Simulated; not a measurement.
## Simulated STM of Ni(110)-(2x1)-O added row

Wanted: filled- and empty-state images of Ni(110)-(2x1)-O added row.

Program: an electronic-structure code. Level of theory: plane-wave DFT, r2SCAN, built-in PAW, in the first sound run; inputs show where later runs differ. Results are calculated unless marked as measured.

### Step 1. Starting point

The cell holds 10 atoms: 9 Ni and 1 O. Cell: a = 3.520 Å, b = 4.978 Å, c = 22.078 Å, α = 90.0°, β = 90.0°, γ = 90.0°. Vacuum lies along c.

### Step 2. Relaxing the slab

The structure is relaxed first, because levels and dipoles at a surface follow the positions of the outer atoms.

Contents of input.yaml:

```yaml
crystal:
  lattice:
    - [3.52, 0.0, 0.0]
    - [0.0, 4.9780317396, 0.0]
    - [0.0, 0.0, 22.0780317396]
  atoms:
    - { symbol: Ni, position: [0.0, 0.0, 0.3849980877], spin: 0.7 }
    - { symbol: Ni, position: [0.0, 0.5, 0.3849980877], spin: 0.7 }
    - { symbol: Ni, position: [0.5, 0.25, 0.4413666965], spin: 0.7 }
    - { symbol: Ni, position: [0.5, 0.75, 0.4413666965], spin: 0.7 }
    - { symbol: Ni, position: [0.0, 0.0, 0.4977353054], spin: 0.7 }
    - { symbol: Ni, position: [0.0, 0.5, 0.4977353054], spin: 0.7 }
    - { symbol: Ni, position: [0.5, 0.25, 0.5541039142], spin: 0.7 }
    - { symbol: Ni, position: [0.5, 0.75, 0.5541039142], spin: 0.7 }
    - { symbol: Ni, position: [0.0, 0.0, 0.610472523], spin: 0.7 }
    - { symbol: O, position: [0.5, 0.0, 0.6150019123] }
magnetization:
  spin_polarized: true
kpoints:
  mp_grid: { grid: [8, 6, 1] }
hamiltonian:
  xc: r2scan
scf:
  occupations: { method: fermi_dirac, width: 0.1 }
  convergence: { dr2_threshold: 1.0e-08 }
efield:
  axis: 3
  dipole_correction: true
  ramp_position: 0.97
  ramp_width: 0.06
relax:
  f_tol: 0.015
  max_steps: 90
  constraints: [{ sites: [0, 1, 2, 3] }]
output:
  write_potential: true
  write_density: true
  volumetric_format: npy
```

The run is started by

```
dft run input.yaml --threads 4 --pin off --max-ram 12288MiB --backend cpu --events-out ev --progress --plain --runs-dir out
```

Numbers of over 12 decimals in the logs are rounded to 6 here.

Output:

```text
Engine: dft, aarch64-unknown-linux-gnu
Pseudopotentials: kind: paw
Pseudopotential: Ni, paw, valence charge 18, recommended cutoff 500 eV (meta_gga), Ni.paw
Pseudopotential: O, paw, valence charge 6, recommended cutoff 500 eV (meta_gga), O.paw
Functional definition: r2SCAN
  parameter k0 = 0.174
  parameter k1 = 0.065
  parameter a1 = 4.9479
  exchange = r2scan_x(k0 = k0, k1 = k1, a1 = a1)
  correlation = r2scan_c
Crystal: 10 atoms, lattice volume = 386.866 Å³
Basis set: ecut = 500 eV, 9835 PW (Γ), exchange–correlation on 108×160×648 points (64 copies of the dense FFT grid, shifted against one another)
Bands: 105, of which v1, the nominal top of the filled ones, is band 84 counted from 1 (83 counted from 0)
Symmetry: 4 space group operations
k-points: 20 of 48
Non-local potential: Ni, projectors of the file, l = 0: 3, l = 1: 2, l = 2: 3, l = 3: 1
Non-local potential: O, projectors of the file, l = 0: 2, l = 1: 2, l = 2: 1
PAW form: soft (Blöchl's): semilocal exchange-correlation on the pseudo side does not see the compensation charge
PAW frozen core: Ni, regenerated for the run's functional (the file was generated under x = pbe(κ = 0.804, μ = 0.219515), c = pbe(β = 0.066725))
PAW frozen core: O, regenerated for the run's functional (the file was generated under x = pbe(κ = 0.804, μ = 0.219515), c = pbe(β = 0.066725))
PAW one-centre angular grid: Ni, 590 points (default); XC on 160 Gauss nodes
PAW one-centre angular grid: O, 302 points (default); XC on 160 Gauss nodes
Initial density: superposition of atomic densities (neutral atoms: chi_scale 0, normalization atom)
Starting moments: Σ|m| = 6.3 μB on 9 of 10 sites
Initial wavefunctions: pseudopotential atomic-orbital guess
Functional: x = r2scan, c = r2scan; τ floored in thin density (d = 2e-4 eV/Å³)
SCF iter   1: F=—  HF=-53159.700726 eV  |F-HF|=—  |Δ(HF+E_count)|=         —  Δρ=2.91e-2 (↑2.91e-2 ↓2.69e-2)  dr2=1.19e1  dr2_τ=1.35e-1  dr2_m=1.33e0  M=7.432 μB ∫|m|=7.839 μB  β_m=1.00  ethr=3.10e-3  p=0.000 e·Å  D=2.39e-8 V/Å  ΔV_dip=-0.00 eV  dr2_dipole=5.35e-2  V_vac-E_F(+/−)=7.27/7.27 eV  ⟨swp⟩=9.5  Hψ=21222  notcnv=0  defer=169
Mixer restart at iter 1: flushing history
efield: sawtooth ramp at fractional position 0.9700 (set: `efield.ramp_position`, or a place that a band, a saddle search or an elastic batch's reference lends), width 0.0600; the density the first Hamiltonian is built on has a dipole p = 0.000 e·Å; the dipole correction subtracts the counter field D = 2.39e-8 V/Å, which shifts the + side's vacuum level by -0.00 eV against the − side's; the planar-averaged density in the ramp window peaks in size at 1.2e-7 e/Å³
preconditioner: auto → LDOS  [metal: Δε(μ)=0.005 eV  Ē_g=7.873 eV  σ=0.100 eV  W_gap=0.01  n_scr=96 (ndim 8)  ℏωp=18.5 eV  f_vac=0.649  D(μ)=18.91/eV (n_scr^D=174)]
spin=Collinear: LDOS preconditioning applied to the charge; magnetization (m = ρ↑ − ρ↓) channel mixes plain (no charge-response kernel on spin).
SCF iter   2: F=—  HF=-53162.317771 eV  |F-HF|=—  |Δ(HF+E_count)|=    2.62e0  Δρ=1.80e-2 (↑1.80e-2 ↓1.51e-2)  dr2=4.02e0  dr2_τ=1.95e-2  dr2_m=4.45e-2  M=7.368 μB ∫|m|=8.188 μB  β_m=1.00  ethr=3.10e-3  p=0.035 e·Å  D=1.65e-2 V/Å  ΔV_dip=-0.36 eV  dr2_dipole=2.44e-5  V_vac-E_F(+/−)=5.89/6.26 eV  ⟨swp⟩=3.0  Hψ=7556  notcnv=0  defer=298  κ⁻¹=1.0e0(r=1)
SCF iter   3: F=—  HF=-53166.846099 eV  |F-HF|=—  |Δ(HF+E_count)|=    4.53e0  Δρ=9.33e-3 (↑9.33e-3 ↓8.20e-3)  dr2=1.05e0  dr2_τ=7.59e-3  dr2_m=1.72e-2  M=7.408 μB ∫|m|=8.555 μB  β_m=1.00  ethr=2.39e-3  p=0.049 e·Å  D=2.28e-2 V/Å  ΔV_dip=-0.50 eV  dr2_dipole=2.85e-2  V_vac-E_F(+/−)=5.00/5.51 eV  ⟨swp⟩=3.3  Hψ=6438  notcnv=0  defer=310  κ⁻¹=1.6e-1(r=2)
SCF iter   4: F=—  HF=-53169.343849 eV  |F-HF|=—  |Δ(HF+E_count)|=    2.50e0  Δρ=4.95e-3 (↑4.42e-3 ↓4.95e-3)  dr2=4.03e-1  dr2_τ=2.23e-3  dr2_m=3.73e-3  M=7.366 μB ∫|m|=8.716 μB  β_m=1.00  ethr=6.25e-4  p=0.042 e·Å  D=1.97e-2 V/Å  ΔV_dip=-0.44 eV  dr2_dipole=5.55e-2  V_vac-E_F(+/−)=4.50/4.93 eV  ⟨swp⟩=3.2  Hψ=7339  notcnv=0  defer=310  κ⁻¹=1.4e-2(r=3)
SCF iter   5: F=—  HF=-53170.255003 eV  |F-HF|=—  |Δ(HF+E_count)|=   9.11e-1  Δρ=2.50e-3 (↑2.38e-3 ↓2.50e-3)  dr2=1.43e-1  dr2_τ=9.80e-4  dr2_m=1.12e-3  M=7.327 μB ∫|m|=8.750 μB  β_m=1.00  ethr=2.40e-4  p=0.022 e·Å  D=1.04e-2 V/Å  ΔV_dip=-0.23 eV  dr2_dipole=3.57e-2  V_vac-E_F(+/−)=4.49/4.72 eV  ⟨swp⟩=2.1  Hψ=7337  notcnv=0  defer=310  κ⁻¹=4.5e-3(r=4)
SCF iter   6: F=—  HF=-53170.514120 eV  |F-HF|=—  |Δ(HF+E_count)|=         —  Δρ=2.43e-3 (↑1.08e-3 ↓2.43e-3)  dr2=4.87e-2  dr2_τ=1.35e-4  dr2_m=4.79e-3  M=7.213 μB ∫|m|=8.706 μB  β_m=1.00  ethr=8.54e-5  p=0.002 e·Å  D=9.94e-4 V/Å  ΔV_dip=-0.02 eV  dr2_dipole=1.26e-2  V_vac-E_F(+/−)=4.47/4.49 eV  ⟨swp⟩=2.4  Hψ=6662  notcnv=0  defer=323  κ⁻¹=4.5e-3(r=4)
SCF iter   7: F=—  HF=-53170.524581 eV  |F-HF|=—  |Δ(HF+E_count)|=   1.05e-2  Δρ=1.24e-3 (↑8.98e-4 ↓1.24e-3)  dr2=2.07e-2  dr2_τ=4.74e-5  dr2_m=4.43e-4  M=7.203 μB ∫|m|=8.692 μB  β_m=1.00  ethr=2.90e-5  p=-0.004 e·Å  D=-1.86e-3 V/Å  ΔV_dip=0.04 eV  dr2_dipole=5.16e-3  V_vac-E_F(+/−)=4.48/4.44 eV  ⟨swp⟩=1.8  Hψ=4932  notcnv=0  defer=326  κ⁻¹=1.5e-3(r=5)
SCF iter   8: F=—  HF=-53170.539228 eV  |F-HF|=—  |Δ(HF+E_count)|=   1.46e-2  Δρ=7.47e-4 (↑5.68e-4 ↓7.47e-4)  dr2=2.27e-3  dr2_τ=2.52e-5  dr2_m=1.72e-4  M=7.189 μB ∫|m|=8.679 μB  β_m=1.00  ethr=1.23e-5  p=-0.013 e·Å  D=-6.23e-3 V/Å  ΔV_dip=0.14 eV  dr2_dipole=5.44e-4  V_vac-E_F(+/−)=4.46/4.32 eV  ⟨swp⟩=2.0  Hψ=7905  notcnv=0  defer=327  κ⁻¹=3.6e-4(r=6)
SCF iter   9: F=—  HF=-53170.541081 eV  |F-HF|=—  |Δ(HF+E_count)|=   1.85e-3  Δρ=6.64e-4 (↑4.18e-4 ↓6.64e-4)  dr2=9.44e-4  dr2_τ=1.50e-5  dr2_m=9.03e-5  M=7.177 μB ∫|m|=8.660 μB  β_m=1.00  ethr=1.35e-6  p=-0.018 e·Å  D=-8.59e-3 V/Å  ΔV_dip=0.19 eV  dr2_dipole=8.71e-5  V_vac-E_F(+/−)=4.47/4.28 eV  ⟨swp⟩=2.0  Hψ=7783  notcnv=0  defer=327  κ⁻¹=3.2e-5(r=7)
SCF iter  10: F=—  HF=-53170.543740 eV  |F-HF|=—  |Δ(HF+E_count)|=   2.66e-3  Δρ=6.29e-4 (↑3.81e-4 ↓6.29e-4)  dr2=8.24e-4  dr2_τ=1.03e-5  dr2_m=7.64e-5  M=7.176 μB ∫|m|=8.656 μB  β_m=1.00  ethr=5.62e-7  p=-0.020 e·Å  D=-9.57e-3 V/Å  ΔV_dip=0.21 eV  dr2_dipole=1.40e-5  V_vac-E_F(+/−)=4.47/4.26 eV  ⟨swp⟩=2.0  Hψ=7308  notcnv=0  defer=327  κ⁻¹=7.9e-6(r=8)
SCF iter  11: F=—  HF=-53170.548983 eV  |F-HF|=—  |Δ(HF+E_count)|=   5.24e-3  Δρ=5.36e-4 (↑2.92e-4 ↓5.36e-4)  dr2=5.80e-4  dr2_τ=5.64e-6  dr2_m=6.76e-5  M=7.179 μB ∫|m|=8.652 μB  β_m=1.00  ethr=4.90e-7  p=-0.022 e·Å  D=-1.04e-2 V/Å  ΔV_dip=0.23 eV  dr2_dipole=5.39e-6  V_vac-E_F(+/−)=4.48/4.25 eV  ⟨swp⟩=2.4  Hψ=7736  notcnv=0  defer=327  κ⁻¹=6.0e-6(r=8)
[...]
iter 3 met the thresholds in force, and the SCF goes on: an eigenvalue changes by 9.42 meV, over its tolerance of 3.16 meV (output.eigenvalues, Limitations)
SCF iter   3: F=-53170.802223 eV  HF=-53170.802223 eV  |F-HF|=4.06e-9  |Δ(HF+E_count)|=   1.88e-9  Δρ=8.01e-7 (↑2.74e-7 ↓8.01e-7)  dr2=2.99e-9  dr2_τ=9.18e-12  dr2_m=3.67e-10  M=7.283 μB ∫|m|=8.799 μB  β_m=1.00  ethr=1.00e-12  p=-0.065 e·Å  D=-3.05e-2 V/Å  ΔV_dip=0.67 eV  dr2_dipole=2.06e-10  V_vac-E_F(+/−)=4.85/4.18 eV  ⟨swp⟩=6.7  Hψ=24295  notcnv=0
Mixer restart at iter 3: flushing history
SCF iter   4: F=-53170.802223 eV  HF=-53170.802223 eV  |F-HF|=3.81e-9  |Δ(HF+E_count)|=   7.52e-9  Δρ=5.85e-7 (↑1.41e-7 ↓5.85e-7)  dr2=3.95e-9  dr2_τ=3.81e-12  dr2_m=2.63e-10  M=7.283 μB ∫|m|=8.799 μB  β_m=1.00  ethr=1.00e-12  p=-0.065 e·Å  D=-3.05e-2 V/Å  ΔV_dip=0.67 eV  dr2_dipole=1.12e-9  V_vac-E_F(+/−)=4.85/4.18 eV  ⟨swp⟩=2.0  Hψ=7573  notcnv=0  κ⁻¹=1.0e0(r=1)
SCF iter   5: F=-53170.802223 eV  HF=-53170.802223 eV  |F-HF|=1.21e-8  |Δ(HF+E_count)|=  3.35e-10  Δρ=1.65e-6 (↑3.09e-7 ↓1.65e-6)  dr2=1.40e-8  dr2_τ=2.59e-11  dr2_m=1.71e-9  M=7.283 μB ∫|m|=8.799 μB  β_m=1.00  ethr=1.00e-12  p=-0.065 e·Å  D=-3.05e-2 V/Å  ΔV_dip=0.67 eV  dr2_dipole=7.54e-12  V_vac-E_F(+/−)=4.85/4.18 eV  ⟨swp⟩=1.6  Hψ=4426  notcnv=0  κ⁻¹=3.0e-2(r=2)
SCF iter   6: F=-53170.802223 eV  HF=-53170.802223 eV  |F-HF|=1.22e-8  |Δ(HF+E_count)|=  2.91e-11  Δρ=1.19e-6 (↑1.28e-7 ↓1.19e-6)  dr2=1.11e-8  dr2_τ=1.44e-11  dr2_m=1.07e-9  M=7.283 μB ∫|m|=8.799 μB  β_m=1.00  ethr=1.00e-12  p=-0.065 e·Å  D=-3.05e-2 V/Å  ΔV_dip=0.67 eV  dr2_dipole=1.89e-9  V_vac-E_F(+/−)=4.85/4.18 eV  ⟨swp⟩=1.1  Hψ=4209  notcnv=0  κ⁻¹=2.0e-3(r=3)
SCF iter   7: F=-53170.802223 eV  HF=-53170.802223 eV  |F-HF|=1.30e-8  |Δ(HF+E_count)|=  3.64e-10  Δρ=1.30e-6 (↑1.98e-7 ↓1.30e-6)  dr2=1.23e-8  dr2_τ=1.66e-11  dr2_m=1.15e-9  M=7.283 μB ∫|m|=8.799 μB  β_m=1.00  ethr=1.00e-12  p=-0.065 e·Å  D=-3.05e-2 V/Å  ΔV_dip=0.67 eV  dr2_dipole=1.42e-9  V_vac-E_F(+/−)=4.85/4.18 eV  ⟨swp⟩=1.0  Hψ=4200  notcnv=0  κ⁻¹=9.1e-4(r=4)
SCF iter   8: F=-53170.802223 eV  HF=-53170.802223 eV  |F-HF|=1.01e-8  |Δ(HF+E_count)|=  3.27e-10  Δρ=1.27e-6 (↑1.93e-7 ↓1.27e-6)  dr2=1.04e-8  dr2_τ=1.57e-11  dr2_m=1.09e-9  M=7.283 μB ∫|m|=8.799 μB  β_m=1.00  ethr=1.00e-12  p=-0.065 e·Å  D=-3.05e-2 V/Å  ΔV_dip=0.67 eV  dr2_dipole=9.83e-10  V_vac-E_F(+/−)=4.85/4.18 eV  ⟨swp⟩=1.6  Hψ=4426  notcnv=0  κ⁻¹=3.4e-4(r=5)
SCF iter   9: F=-53170.802223 eV  HF=-53170.802223 eV  |F-HF|=1.61e-9  |Δ(HF+E_count)|=  5.97e-10  Δρ=6.26e-7 (↑1.83e-7 ↓6.26e-7)  dr2=2.21e-9  dr2_τ=4.03e-12  dr2_m=1.86e-10  M=7.283 μB ∫|m|=8.799 μB  ethr=1.00e-12  p=-0.065 e·Å  D=-3.05e-2 V/Å  ΔV_dip=0.67 eV  dr2_dipole=1.59e-11  V_vac-E_F(+/−)=4.85/4.18 eV  ⟨swp⟩=8.2  Hψ=31716  notcnv=0
SCF 7 converged in 9 iterations: F = -53170.802223 eV  dr2 = 2.21e-9
NSCF: frozen V_eff on 20 k-points
the band table was solved once a step of the walk had ended and its energy, with any forces and stress, was formed, with the checks that follow a solve (14260 applications of the Hamiltonian). They found nothing against the state; the energy, forces and stress were not computed again (output.eigenvalues in the input reference)
WARN: The output density's exchange-correlation potential varies sharply where the density is thin. Do not read a vacuum level from v_tot or v_xc, or from such a field of the output density. On a cell that repeats whose density bears no net charge and no dipole along the vacuum's axis use v_es (v_loc + v_h of the components); under efield.dipole_correction with no amplitude use v_es + v_field, which holds any externa [...]
SCF converged after 9 iterations
Stability not checked: this state was not tested for a lower state beside it, because the mixer in use, unlike msr1, does not test its closes by its own steps (another_mixer; see scf.mixing.algorithm and scf.lower_state_search)
an eigenvalue changed by more than its tolerance at an iteration that met the thresholds in force, so the SCF went on 2 times, its first undamped step at iteration 3: the last check found none over its tolerance
Magnetization: 7.2830 μB (87.6415 up, 80.3585 down)
Absolute magnetization: 8.8076 μB (∫|ρ↑−ρ↓|, with the PAW one-centre terms)
Spin contamination: 0.2310 ħ² per cell (⟨S²⟩ above its minimum at these occupations)
Per-site moments (μB) at R_I (Å): [(0.931273, 0.978972), (0.994879, 1.005577), (0.784285, 0.988421), (0.784285, 0.988421), (0.893725, 0.978972), (0.849498, 1.005577), (0.851684, 0.813177), (0.851684, 0.813177), (0.689745, 0.735552), (0.186229, 0.735552)]
Free energy (F): -53170.802223 eV
Harris-Foulkes:  -53170.802223 eV  (|F-HF|=1.61e-9)
Internal energy: -53170.461927 eV  (E = F + TS)
E sigma→0 (E₀):  -53170.632075 eV
Entropy (-TS):   -0.340296 eV (-34.030 meV/atom)
Fermi energy:    1.484688 eV
Dipole field:    D = -0.030468 V/Å  (p = -0.065139 e·Å, saw-weighted, corrected)
Work function:   Φ+ = 4.8522 eV   Φ− = 4.1796 eV
Levels:          The Fermi level and band energies are counted from a zero that moves with the ramp; work functions are not
--- Per-component energies (eV) ---
  E_band       = -5521.629895
  E_kinetic    = 2704.580734
  E_local      = -324741.911386  (includes V_loc(G=0)·N_el)
  E_nonlocal   = 5837.362466
  E_hartree    = 158426.056802
  E_xc         = -770.840238
  E_vxc        = -1141.425159  (∫ρ·V_xc dr)
  E_paw        = -14976.552731  (= ΣΔE_a)
  E_vpaw       = -5114.949976  (= ΣTr[D̂ρ^β])
  E_aug_tail   = 0.003087  (compensation charges beyond the density's cutoff)
  E_vtau       = 83.981068  (kinetic-family band-sum trace: ∫τ·v_τ [+ j·A + Jᵃ·Aᵃ] dr)
  E_efield     = 0.000992  (sawtooth field / dipole correction)
  E_vefield    = -1.386235  (∫n·V_field dr)
  E_ewald      = 120353.570904
  E_core_change = -2.732558  (= ΣΔE_core)
  E_smearing   = -0.340296  (= −TS)
  E_closure    = -0.000000  (closes the sum)
  Σ components = -53170.802223   (vs F -53170.802223, Δ=0.00e0)
--- Forces (eV/Å), atoms counted from 1 ---
  atom   1  Ni     0.00000000     0.00000000     0.59594328
  atom   2  Ni     0.00000000     0.00000000     0.80597854
  atom   3  Ni     0.00000000     0.16464513    -0.70167116
  atom   4  Ni     0.00000000    -0.16464513    -0.70167116
  atom   5  Ni     0.00000000     0.00000000    -0.00043677
  atom   6  Ni     0.00000000     0.00000000    -0.00024272
  atom   7  Ni     0.00000000     0.00108559    -0.00003272
  atom   8  Ni     0.00000000    -0.00108559    -0.00003272
  atom   9  Ni     0.00000000     0.00000000     0.00143894
  atom  10  O      0.00000000     0.00000000     0.00074011
  max |Σ_I F_I| component: 1.36e-5 eV/Å
--- Band table (eV; the first three rows and the last of 40) ---
  k-point 0 ↑: bands = [... 80 lower, 0.3535, 0.3989, 0.4199, 0.4425, 0.5222, 0.5464, 0.6800, 2.0384, ... 17 higher]
  k-point 1 ↑: bands = [... 80 lower, 0.3308, 0.3460, 0.3740, 0.4110, 0.4603, 0.5789, 0.6369, 1.1604, ... 17 higher]
  k-point 2 ↑: bands = [... 80 lower, 0.2352, 0.3205, 0.3215, 0.3619, 0.3795, 0.4039, 0.5786, 0.6096, ... 17 higher]
  k-point 19 ↓: bands = [... 80 lower, 1.4106, 1.7903, 1.8600, 1.9120, 1.9212, 2.0379, 2.1996, 2.2579, ... 17 higher]
--- Relaxed structure (6 steps of the walk, 6 accepted, 0 SCFs on fresh bases) ---
  F+E_penalty+E_count = -53170.80222271 eV   max|allowed force component| = 1.451e-3 eV/Å
  atoms:
    - { symbol: Ni, position: [0.0, 0.0, 0.3849980877] }
    - { symbol: Ni, position: [0.0, 0.5, 0.3849980877] }
    - { symbol: Ni, position: [0.5, 0.25, 0.441367] }
    - { symbol: Ni, position: [0.5, 0.750000, 0.441367] }
    - { symbol: Ni, position: [0.0, 0.0, 0.492493] }
    - { symbol: Ni, position: [0.0, 0.5, 0.495414] }
    - { symbol: Ni, position: [0.5, 0.253881, 0.549895] }
    - { symbol: Ni, position: [0.5, 0.746119, 0.549895] }
    - { symbol: Ni, position: [0.0, 0.0, 0.605447] }
    - { symbol: O, position: [0.5, 0.0, 0.618421] }
```

Wall time 31 min (4 threads of Arm Neoverse V1, shared host); peak memory 3.1 GiB.

The steps of the relaxation:

```
step  energy less that of the first step (eV)  largest force component (eV/Å)
   1                                   0.0000                          1.7917
   2                                  -0.1011                          1.4025
   3                                  -0.2177                          0.4516
   4                                  -0.2367                          0.0897
   5                                  -0.2380                          0.0173
   6                                  -0.2381                          0.0015
```

The run keeps the 4 symmetry operations that it works with, so distortions that break them were not tested.

The atoms that moved most (Å):

```
atom     dx      dy      dz  length
 Ni5  0.000   0.000  -0.116   0.116
 Ni9  0.000   0.000  -0.111   0.111
 Ni7  0.000   0.019  -0.093   0.095
 Ni8  0.000  -0.019  -0.093   0.095
 O10  0.000   0.000   0.075   0.075
 Ni6  0.000   0.000  -0.051   0.051
```

This step gave:

```yaml
energy_at_zero_smearing: -53170.6321 eV
total_moment: 7.283 μB
work_function_upper_face: 4.852 eV
work_function_lower_face: 4.180 eV
dipole_along_the_normal: -0.06514 e·Å
step_between_the_vacuum_levels: 0.6727 eV
```

Site moment by atom:

```
atom  site moment (μB)
 Ni1             0.931
 Ni2             0.995
 Ni3             0.784
 Ni4             0.784
 Ni5             0.894
 Ni6             0.849
 Ni7             0.852
 Ni8             0.852
 Ni9             0.690
 O10             0.186
```

The relaxation took 6 steps and lowered the energy by 0.24 eV; the largest force on the free atoms ends at 0.0015 eV/Å.

The work function of the upper face is 4.85 eV.

(Continued in part 2 of 4.)

[Logs are printed without paths, hosts, clocks, repeated set-up lines and the standing remarks that a program may print on its own settings, such as how far it seeks lower states.]

[Hosts, paths, dates, database ids (printed as entryN), source tags and the programs' standing remarks are cut or masked in the printed files.]
